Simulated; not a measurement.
**Twisted Ti3C2O2 MXene bilayer, 38.21° (98 atoms): cost and accuracy of settings**

Aim: see how far forces and energy of twisted Ti3C2O2 MXene bilayer, 38.21° (98 atoms) move when the settings change, and what each change costs. A setting counts as converged where the r.m.s. difference of forces stays under 1 % of the r.m.s. force.

Calculated with an electronic-structure code; Kohn-Sham DFT, PBE+D4, PAW (set soft_2), plane waves.

## (1) The starting structure

The cell holds 98 atoms: 42 Ti, 28 C and 28 O. Cell: a = 8.043 Å, b = 8.043 Å, c = 30.520 Å, α = 90.0°, β = 90.0°, γ = 120.0°. It derives from Ti3C2O2 (Ti3C2O2 MXene). Ti3C2O2 MXene (a = 3.04 Å) under Ti3C2O2 MXene (a = 3.04 Å), bilayer, commensurate cell of 7 unit cells a layer, twist 38.21 deg; facing planes 2.72 Å apart; 14 Å of vacuum; layers as built, displaced by a Gaussian of 0.01 Å. Regions: layer 1, 49 atoms (21 Ti, 14 C and 14 O); layer 2, 49 atoms (21 Ti, 14 C and 14 O). Vacuum lies along c.

What the set-up can't give: The main run has no spin polarisation, so moments on Ti can't form in it, and no Hubbard term.

## (2) Plane-wave single point

The first run fixes the reference, at a cutoff of 420 eV.

input.yaml

```yaml
crystal:
  lattice:
    - [8.0431, 0.0, 0.0]
    - [-4.02155, 6.96553, 0.0]
    - [0.0, 0.0, 30.52]
  atoms:
    - { symbol: Ti, position: [0.00138, 0.00064, 0.34263] }
    - { symbol: C, position: [0.19061, 0.23788, 0.38366] }
    - { symbol: C, position: [0.23942, 0.04714, 0.30038] }
    - { symbol: Ti, position: [0.23946, 0.04929, 0.42588] }
    - { symbol: Ti, position: [0.1903, 0.2371, 0.25841] }
    - { symbol: O, position: [0.99902, 0.00089, 0.45527] }
    - { symbol: O, position: [0.999, 0.9984, 0.22963] }
    - { symbol: Ti, position: [0.14343, 0.42887, 0.34301] }
    - { symbol: C, position: [0.33414, 0.66779, 0.38371] }
    - { symbol: C, position: [0.382, 0.47806, 0.3003] }
    - { symbol: Ti, position: [0.38245, 0.4791, 0.42628] }
    - { symbol: Ti, position: [0.33308, 0.66817, 0.25818] }
    - { symbol: O, position: [0.14127, 0.43047, 0.45552] }
    - { symbol: O, position: [0.14595, 0.43251, 0.22983] }
    - { symbol: Ti, position: [0.28339, 0.85572, 0.34276] }
    - { symbol: C, position: [0.47882, 0.09595, 0.38414] }
    - { symbol: C, position: [0.52452, 0.90556, 0.30048] }
    - { symbol: Ti, position: [0.52399, 0.90471, 0.42577] }
    - { symbol: Ti, position: [0.47421, 0.0956, 0.25883] }
    - { symbol: O, position: [0.28592, 0.85711, 0.45539] }
    - { symbol: O, position: [0.28573, 0.85945, 0.22907] }
    - { symbol: Ti, position: [0.4282, 0.28699, 0.34232] }
    - { symbol: C, position: [0.61977, 0.52478, 0.38424] }
    - { symbol: C, position: [0.66879, 0.33484, 0.30052] }
    - { symbol: Ti, position: [0.66693, 0.33416, 0.42682] }
    - { symbol: Ti, position: [0.61785, 0.52445, 0.25901] }
    - { symbol: O, position: [0.42814, 0.28705, 0.45548] }
    - { symbol: O, position: [0.42926, 0.28771, 0.22875] }
    - { symbol: Ti, position: [0.57283, 0.71561, 0.34283] }
    - { symbol: C, position: [0.76348, 0.95056, 0.38409] }
    - { symbol: C, position: [0.80832, 0.76117, 0.30121] }
    - { symbol: Ti, position: [0.81085, 0.76356, 0.42565] }
    - { symbol: Ti, position: [0.76086, 0.95156, 0.2592] }
    - { symbol: O, position: [0.57128, 0.71496, 0.45515] }
    - { symbol: O, position: [0.5725, 0.71208, 0.22934] }
    - { symbol: Ti, position: [0.71655, 0.14412, 0.34278] }
    - { symbol: C, position: [0.90761, 0.38401, 0.38415] }
    - { symbol: C, position: [0.95443, 0.19114, 0.30096] }
    - { symbol: Ti, position: [0.95522, 0.19331, 0.42591] }
    - { symbol: Ti, position: [0.90427, 0.37836, 0.25888] }
    - { symbol: O, position: [0.71368, 0.13991, 0.45539] }
    - { symbol: O, position: [0.71571, 0.14159, 0.22916] }
    - { symbol: Ti, position: [0.85618, 0.57001, 0.3424] }
    - { symbol: C, position: [0.05135, 0.8116, 0.38424] }
    - { symbol: C, position: [0.09457, 0.6205, 0.30063] }
    - { symbol: Ti, position: [0.09381, 0.61856, 0.4262] }
    - { symbol: Ti, position: [0.04527, 0.80624, 0.25933] }
    - { symbol: O, position: [0.85889, 0.57294, 0.45496] }
    - { symbol: O, position: [0.85626, 0.56905, 0.2299] }
    - { symbol: Ti, position: [0.85616, 0.28514, 0.6572] }
    - { symbol: C, position: [0.62016, 0.09529, 0.69848] }
    - { symbol: C, position: [0.66601, 0.33175, 0.61591] }
    - { symbol: Ti, position: [0.66637, 0.33255, 0.74145] }
    - { symbol: Ti, position: [0.61791, 0.09463, 0.57398] }
    - { symbol: O, position: [0.85706, 0.28655, 0.77052] }
    - { symbol: O, position: [0.85432, 0.28422, 0.54405] }
    - { symbol: Ti, position: [0.71567, 0.5735, 0.65798] }
    - { symbol: C, position: [0.47873, 0.38001, 0.69911] }
    - { symbol: C, position: [0.52536, 0.61928, 0.61584] }
    - { symbol: Ti, position: [0.5226, 0.61912, 0.74065] }
    - { symbol: Ti, position: [0.47812, 0.38189, 0.57429] }
    - { symbol: O, position: [0.71432, 0.57141, 0.77048] }
    - { symbol: O, position: [0.71516, 0.57172, 0.54414] }
    - { symbol: Ti, position: [0.42939, 0.14379, 0.65731] }
    - { symbol: C, position: [0.18923, 0.94909, 0.69949] }
    - { symbol: C, position: [0.23635, 0.18876, 0.61602] }
    - { symbol: Ti, position: [0.23898, 0.19055, 0.74116] }
    - { symbol: Ti, position: [0.19015, 0.95608, 0.57386] }
    - { symbol: O, position: [0.42633, 0.14153, 0.77116] }
    - { symbol: O, position: [0.43236, 0.14445, 0.54493] }
    - { symbol: Ti, position: [0.57305, 0.85806, 0.65784] }
    - { symbol: C, position: [0.33258, 0.66729, 0.69912] }
    - { symbol: C, position: [0.37962, 0.90588, 0.61668] }
    - { symbol: Ti, position: [0.38282, 0.90457, 0.74147] }
    - { symbol: Ti, position: [0.33249, 0.6674, 0.57403] }
    - { symbol: O, position: [0.56908, 0.85815, 0.77074] }
    - { symbol: O, position: [0.57382, 0.8584, 0.54494] }
    - { symbol: Ti, position: [0.2844, 0.42776, 0.65769] }
    [... 14 atom lines left out ...]
    - { symbol: C, position: [0.90628, 0.52562, 0.6995] }
    - { symbol: C, position: [0.95132, 0.76232, 0.61601] }
    - { symbol: Ti, position: [0.95274, 0.7629, 0.7409] }
    - { symbol: Ti, position: [0.9058, 0.52813, 0.57357] }
    - { symbol: O, position: [0.14349, 0.7154, 0.77065] }
    - { symbol: O, position: [0.14209, 0.71507, 0.54477] }
kpoints:
  mp_grid: { grid: [2, 2, 1] }
hamiltonian:
  xc: pbe
  dispersion: d4
scf:
  occupations: { method: fermi_dirac, width: 0.05 }
output:
  forces: true
  populations: true
  dos:
    method: { smearing: { sigma: 0.08 } }
    de: 0.1
    projected:
      site_lists:
        C: [C]
        O: [O]
        Ti: [Ti]
        layer_1: [0, 1, 2, 3, 4, 5, 6, 7, 8, 9, 10, 11, 12, 13, 14, 15, 16, 17, 18, 19, 20, 21, 22, 23, 24, 25, 26, 27, 28, 29, 30, 31, 32, 33, 34, 35, 36, 37, 38, 39, 40, 41, 42, 43, 44, 45, 46, 47, 48]
        layer_2: [49, 50, 51, 52, 53, 54, 55, 56, 57, 58, 59, 60, 61, 62, 63, 64, 65, 66, 67, 68, 69, 70, 71, 72, 73, 74, 75, 76, 77, 78, 79, 80, 81, 82, 83, 84, 85, 86, 87, 88, 89, 90, 91, 92, 93, 94, 95, 96, 97]
  eigenvalues: true
  write_density: true
  write_potential: true
  volumetric_format: npy
```

Command:

```sh
$ dft run input.yaml --threads 4 --pin off --max-ram 8192MiB --backend cpu --events-out ev --progress --plain --runs-dir out
```

Numbers of over 12 decimals in the logs are rounded to 6 here.

The log of the run:

```text
Engine: dft, x86_64-unknown-linux-gnu
Pseudopotentials: kind: paw
Pseudopotential: Ti, paw, valence charge 12, recommended cutoff 420 eV (normal), Ti.paw
Pseudopotential: C, paw, valence charge 4, recommended cutoff 420 eV (normal), C.paw
Pseudopotential: O, paw, valence charge 6, recommended cutoff 420 eV (normal), O.paw
[... 5 lines on functional and potentials left out ...]
Crystal: 98 atoms, lattice volume = 1709.866 Å³
Basis set: ecut = 420 eV, 33491 PW (Γ), exchange–correlation on 108×108×432 points (8 copies of the dense FFT grid, shifted against one another)
Bands: 490, of which v1, the nominal top of the filled ones, is band 392 counted from 1 (391 counted from 0)
Symmetry: 1 space group operations
Space group: P1 (ITA 1), of the structure as read, at distance tolerance 1.2e-4 Å
k-points: 4
[... 7 lines on functional and potentials left out ...]
Initial density: superposition of atomic densities (neutral atoms: chi_scale 0, normalization atom), corrected by the library's trained network
Initial wavefunctions: pseudopotential atomic-orbital guess
Functional: x = pbe(κ = 0.804, μ = 0.219515), c = pbe(β = 0.066725)
SCF iter   1: F=—  HF=-128017.795618 eV  |F-HF|=—  |Δ(HF+E_count)|=         —  Δρ=6.51e-3  dr2=3.29e0  ethr=1.77e-3  ⟨swp⟩=6.0  Hψ=8095  notcnv=0  defer=116
preconditioner: auto → LDOS  [insulator: Δε(μ)=0.382 eV  Ē_g=8.178 eV  σ=0.050 eV  W_gap=0.63  n_scr=376 (ndim 8)  ℏωp=19.0 eV  f_vac=0.398  D(μ)=14.14/eV (n_scr^D=64)  ε∞_Penn≈6.4  β→1.0]
SCF iter   2: F=—  HF=-128017.834691 eV  |F-HF|=—  |Δ(HF+E_count)|=   3.91e-2  Δρ=7.49e-3  dr2=3.12e0  ethr=4.19e-4  ⟨swp⟩=3.0  Hψ=2773  notcnv=0  defer=248
SCF iter   3: F=—  HF=-128017.504827 eV  |F-HF|=—  |Δ(HF+E_count)|=   3.30e-1  Δρ=1.33e-3  dr2=4.28e-2  ethr=3.98e-4  ⟨swp⟩=3.5  Hψ=2401  notcnv=0  defer=248
SCF iter   4: F=—  HF=-128017.506757 eV  |F-HF|=—  |Δ(HF+E_count)|=   1.93e-3  Δρ=5.65e-4  dr2=6.83e-3  ethr=5.45e-6  ⟨swp⟩=2.8  Hψ=3409  notcnv=0  defer=249
SCF iter   5: F=—  HF=-128017.507612 eV  |F-HF|=—  |Δ(HF+E_count)|=   8.56e-4  Δρ=2.02e-4  dr2=1.14e-3  ethr=8.71e-7  ⟨swp⟩=2.2  Hψ=2525  notcnv=0  defer=249
SCF iter   6: F=—  HF=-128017.507753 eV  |F-HF|=—  |Δ(HF+E_count)|=   1.41e-4  Δρ=6.20e-5  dr2=5.92e-5  ethr=1.45e-7  ⟨swp⟩=3.0  Hψ=2541  notcnv=0  defer=249
SCF iter   7: F=—  HF=-128017.509632 eV  |F-HF|=—  |Δ(HF+E_count)|=   1.88e-3  Δρ=3.70e-5  dr2=3.22e-5  ethr=7.55e-9  ⟨swp⟩=3.0  Hψ=3941  notcnv=0  defer=249
SCF iter   8: F=—  HF=-128017.509640 eV  |F-HF|=—  |Δ(HF+E_count)|=   7.48e-6  Δρ=1.17e-5  dr2=2.66e-6  ethr=4.11e-9  ⟨swp⟩=2.0  Hψ=2459  notcnv=0  defer=249
SCF iter   9: F=—  HF=-128017.509643 eV  |F-HF|=—  |Δ(HF+E_count)|=   3.13e-6  Δρ=3.36e-6  dr2=1.80e-7  ethr=3.39e-10  ⟨swp⟩=2.0  Hψ=3111  notcnv=0  defer=249
SCF iter  10: F=-128017.509644 eV  HF=-128017.509644 eV  |F-HF|=9.03e-8  |Δ(HF+E_count)|=   7.45e-7  Δρ=1.26e-6  dr2=2.74e-8  ethr=1.28e-11  ⟨swp⟩=20.2  Hψ=16975  notcnv=0
SCF 1 converged in 10 iterations: F = -128017.509644 eV  dr2 = 2.74e-8
  greatest PAW one-centre occupation: 0.999 electrons in one spin orbital (limit 2), on the Ti atom at site 53 (counted from 0), in its partial waves of l = 0
WARN: The output density's exchange-correlation potential varies sharply where the density is thin. Do not read a vacuum level from v_tot or v_xc, or from such a field of the output density. On a cell that repeats whose density bears no net charge and no dipole along the vacuum's axis use v_es (v_loc + v_h of the components); [...]
SCF converged after 10 iterations
Free energy (F): -128017.509644 eV
Harris-Foulkes:  -128017.509644 eV  (|F-HF|=9.03e-8)
Internal energy: -128017.405759 eV  (E = F + TS)
E sigma→0 (E₀):  -128017.457701 eV
Entropy (-TS):   -0.103884 eV (-1.060 meV/atom)
Fermi energy:    5.167414 eV
--- Per-component energies (eV) ---
  E_band       = -11955.617084
  E_kinetic    = 18863.064988
  E_local      = -821929.686916  (includes V_loc(G=0)·N_el)
  E_nonlocal   = 2276.708693
  E_hartree    = 403293.032176
  E_xc         = -7573.390661
  E_vxc        = -9517.655979  (∫ρ·V_xc dr)
  E_paw        = -51118.011209  (= ΣΔE_a)
  E_vpaw       = -8234.167728  (= ΣTr[D̂ρ^β])
  E_aug_tail   = 0.075456  (compensation charges beyond the density's cutoff)
  E_ewald      = 328191.859627
  E_disp       = -21.057914  (pairwise vdW)
  E_smearing   = -0.103884  (= −TS)
  E_closure    = 0.000000  (closes the sum)
  Σ components = -128017.509644   (vs F -128017.509644, Δ=0.00e0)
--- Forces (eV/Å), atoms counted from 1 ---
  atom   1  Ti    -0.02034768    -0.08832803    -0.14881018
  atom   2  C      0.03052440     0.17259420    -0.33735167
  atom   3  C     -0.17054557     0.15164305     0.79152316
  atom   4  Ti     0.04086971    -0.19327977     0.26638668
  atom   5  Ti     0.03617297     0.03378548    -0.19742913
  atom   6  O      0.15872586     0.05938811    -0.07745830
  atom   7  O      0.01954937     0.08924722    -0.08741135
  atom   8  Ti     0.06745322     0.11456420    -0.40953481
  atom   9  C     -0.00177096    -0.11537051    -0.38670772
  atom  10  C     -0.04295721    -0.15691117     0.90413055
  atom  11  Ti     0.03571972    -0.05030836     0.12783896
  atom  12  Ti     0.11556615     0.05478568    -0.03869681
  atom  13  O      0.19843876    -0.10547757     0.06580402
  atom  14  O     -0.07512947    -0.30821765    -0.31632774
[...]
atom  97  O      0.03880418    -0.07967591     0.13778848
  atom  98  O      0.09931354    -0.00937775    -0.15414645
  max |Σ_I F_I| component: 4.45e-5 eV/Å
--- Band table (eV) ---
  k-point 0: bands = ["-52.3351", "-52.3086", "-52.2978", "-52.2977", [... 474 levels ...], "7.8686", "7.8839", "7.9361", "7.9384", "7.9433", "7.9519", "7.9607", "7.9706", "7.9754", "7.9794", "7.9809", "7.9889"]
[...]
--- Löwdin populations: 98 sites ---
  site symbol       q [e]
     0     Ti     11.1419
     1      C      4.8504
     2      C      4.8493
[...]
97      O      6.6023
  spilling = 0.003375 (of n_electrons = 784.000000)
```

The job ended after 96 s (4 threads of Intel Xeon 6975P-C (Granite Rapids), shared host; peak memory 5.6 GiB).

Reading the cycles: dr2 is the Hartree energy of the density residual (eV), the measure of convergence; HF is the Harris–Foulkes estimate of the energy, which meets the free energy F at convergence.

The program notes that it cut back its work space to fit the memory limit and the exchange-correlation potential is rough where the density is thin.

Read from the output:

- free energy: -128017.5096 eV
- free energy per atom: -1306.3011 eV/atom
- SCF cycles: 10
- r.m.s. force component: 0.25 eV/Å
- longest force: 0.9186 eV/Å
- Fermi energy: 5.167 eV
- levels partly filled by over 2 per cent: 7
- potential in mid-vacuum, over the Fermi level: 6.013 eV
- potential 4.5 Å over the upper face: 6.015 eV
- potential 4.5 Å under the lower face: 6.011 eV
- spilling of the projection: 0.003375

The r.m.s. force component of 0.25 eV/Å sets the scale for the differences below.

## (3) Accuracy high

The program's preset is set to high. The cutoff stays at 420 eV, so this doesn't test the plane-wave basis.

input.yaml: that of step 2 with these lines changed.

```diff
@@ -18,3 +18,3 @@
   dos:
-    method: { smearing: { sigma: 0.08 } }
+    method: { smearing: { sigma: 0.15 } }
     de: 0.1
@@ -28,4 +28,2 @@
   eigenvalues: true
-  write_density: true
-  write_potential: true
-  volumetric_format: npy
+accuracy: high
```

The log of the run:

```text
[...]
Crystal: 98 atoms, lattice volume = 1709.866 Å³
Basis set: ecut = 420 eV, 33491 PW (Γ), exchange–correlation on 128×128×480 points (8 copies of the dense FFT grid, shifted against one another)
Bands: 490, of which v1, the nominal top of the filled ones, is band 392 counted from 1 (391 counted from 0)
Symmetry: 1 space group operations
[...]
k-points: 4
[...]
SCF iter   1: F=—  HF=-128017.795454 eV  |F-HF|=—  |Δ(HF+E_count)|=         —  Δρ=6.51e-3  dr2=3.29e0  ethr=1.77e-3  ⟨swp⟩=6.0  Hψ=8095  notcnv=0  defer=116
[...]
SCF iter   9: F=—  HF=-128017.509643 eV  |F-HF|=—  |Δ(HF+E_count)|=   2.65e-6  Δρ=3.17e-6  dr2=1.71e-7  ethr=2.73e-10  ⟨swp⟩=2.2  Hψ=3137  notcnv=0  defer=249
SCF iter  10: F=-128017.509644 eV  HF=-128017.509644 eV  |F-HF|=9.76e-8  |Δ(HF+E_count)|=   5.82e-7  Δρ=1.11e-6  dr2=2.32e-8  ethr=1.28e-11  ⟨swp⟩=14.0  Hψ=9082  notcnv=0
SCF 1 converged in 10 iterations: F = -128017.509644 eV  dr2 = 2.32e-8
[...]
SCF converged after 10 iterations
Free energy (F): -128017.509644 eV
[...]
Internal energy: -128017.405759 eV  (E = F + TS)
E sigma→0 (E₀):  -128017.457701 eV
Entropy (-TS):   -0.103884 eV (-1.060 meV/atom)
Fermi energy:    5.167416 eV
[...]
Σ components = -128017.509644   (vs F -128017.509644, Δ=0.00e0)
--- Forces (eV/Å), atoms counted from 1 ---
  atom   1  Ti    -0.02034785    -0.08832844    -0.14881792
  atom   2  C      0.03052498     0.17259511    -0.33735086
  atom   3  C     -0.17054219     0.15164214     0.79152894
  atom   4  Ti     0.04086880    -0.19328020     0.26639029
[...]
atom  98  O      0.09931211    -0.00937811    -0.15414695
  max |Σ_I F_I| component: 2.60e-5 eV/Å
--- Band table (eV) ---
[...]
--- Löwdin populations: 98 sites ---
  site symbol       q [e]
     0     Ti     11.1419
     1      C      4.8504
     2      C      4.8493
[...]
97      O      6.6023
  spilling = 0.003375 (of n_electrons = 784.000000)
```

It took 90 s on 4 threads; peak memory 5.7 GiB.

Forces differ from the reference by 0.002 meV/Å r.m.s., 9.0e-4 % of their size.

## (4) Functional RPBE+D4

This functional strengthens the gradient correction of exchange, which tends to weaken binding against PBE. Besides, the parameters of the dispersion term change with the functional.

This step: Kohn-Sham DFT, RPBE+D4, PAW (set soft_2), plane waves.

input.yaml: that of step 3 with these lines changed.

```diff
@@ -10,3 +10,3 @@
 hamiltonian:
-  xc: pbe
+  xc: rpbe
   dispersion: d4
@@ -18,3 +18,3 @@
   dos:
-    method: { smearing: { sigma: 0.15 } }
+    method: { smearing: { sigma: 0.08 } }
     de: 0.1
@@ -28,2 +28 @@
   eigenvalues: true
-accuracy: high
```

The log of the run:

```text
[...]
Crystal: 98 atoms, lattice volume = 1709.866 Å³
Basis set: ecut = 420 eV, 33491 PW (Γ), exchange–correlation on 108×108×432 points (8 copies of the dense FFT grid, shifted against one another)
Bands: 490, of which v1, the nominal top of the filled ones, is band 392 counted from 1 (391 counted from 0)
Symmetry: 1 space group operations
[...]
k-points: 4
[...]
SCF iter   1: F=—  HF=-128308.320296 eV  |F-HF|=—  |Δ(HF+E_count)|=         —  Δρ=7.16e-3  dr2=3.31e0  ethr=1.77e-3  ⟨swp⟩=6.0  Hψ=8095  notcnv=0  defer=116
[...]
SCF iter   9: F=—  HF=-128308.044092 eV  |F-HF|=—  |Δ(HF+E_count)|=   2.35e-6  Δρ=3.00e-6  dr2=1.09e-7  ethr=1.98e-10  ⟨swp⟩=2.2  Hψ=2580  notcnv=0  defer=254
SCF iter  10: F=-128308.044093 eV  HF=-128308.044093 eV  |F-HF|=1.65e-7  |Δ(HF+E_count)|=   3.64e-7  Δρ=1.39e-6  dr2=3.81e-8  ethr=1.28e-11  ⟨swp⟩=14.0  Hψ=8953  notcnv=0
SCF 1 converged in 10 iterations: F = -128308.044093 eV  dr2 = 3.81e-8
[...]
SCF converged after 10 iterations
Free energy (F): -128308.044093 eV
[...]
Internal energy: -128307.939179 eV  (E = F + TS)
E sigma→0 (E₀):  -128307.991636 eV
Entropy (-TS):   -0.104914 eV (-1.071 meV/atom)
Fermi energy:    5.321279 eV
[...]
Σ components = -128308.044093   (vs F -128308.044093, Δ=0.00e0)
--- Forces (eV/Å), atoms counted from 1 ---
  atom   1  Ti    -0.02094202    -0.09073500    -0.14977960
  atom   2  C      0.02872982     0.17304742    -0.35623131
  atom   3  C     -0.17193027     0.15241264     0.81362319
  atom   4  Ti     0.04070380    -0.19603272     0.22171936
[...]
atom  98  O      0.09738364    -0.01021805    -0.18930905
  max |Σ_I F_I| component: 4.23e-5 eV/Å
--- Band table (eV) ---
[...]
--- Löwdin populations: 98 sites ---
  site symbol       q [e]
     0     Ti     11.1336
     1      C      4.8580
     2      C      4.8569
[...]
97      O      6.6106
  spilling = 0.003393 (of n_electrons = 784.000000)
```

The job ended after 88 s (4 threads; peak memory 5.6 GiB; 5.5 min of CPU time).

Forces differ from the reference by 22 meV/Å r.m.s., 8.9 % of their size.

[end of part 1 of 3]

[Logs are printed without paths, hosts, clocks, repeated set-up lines and the standing remarks that a program may print on its own settings, such as how far it seeks lower states.]

[Hosts, paths, dates, database ids (printed as entryN), source tags and the programs' standing remarks are cut or masked in the printed files.]
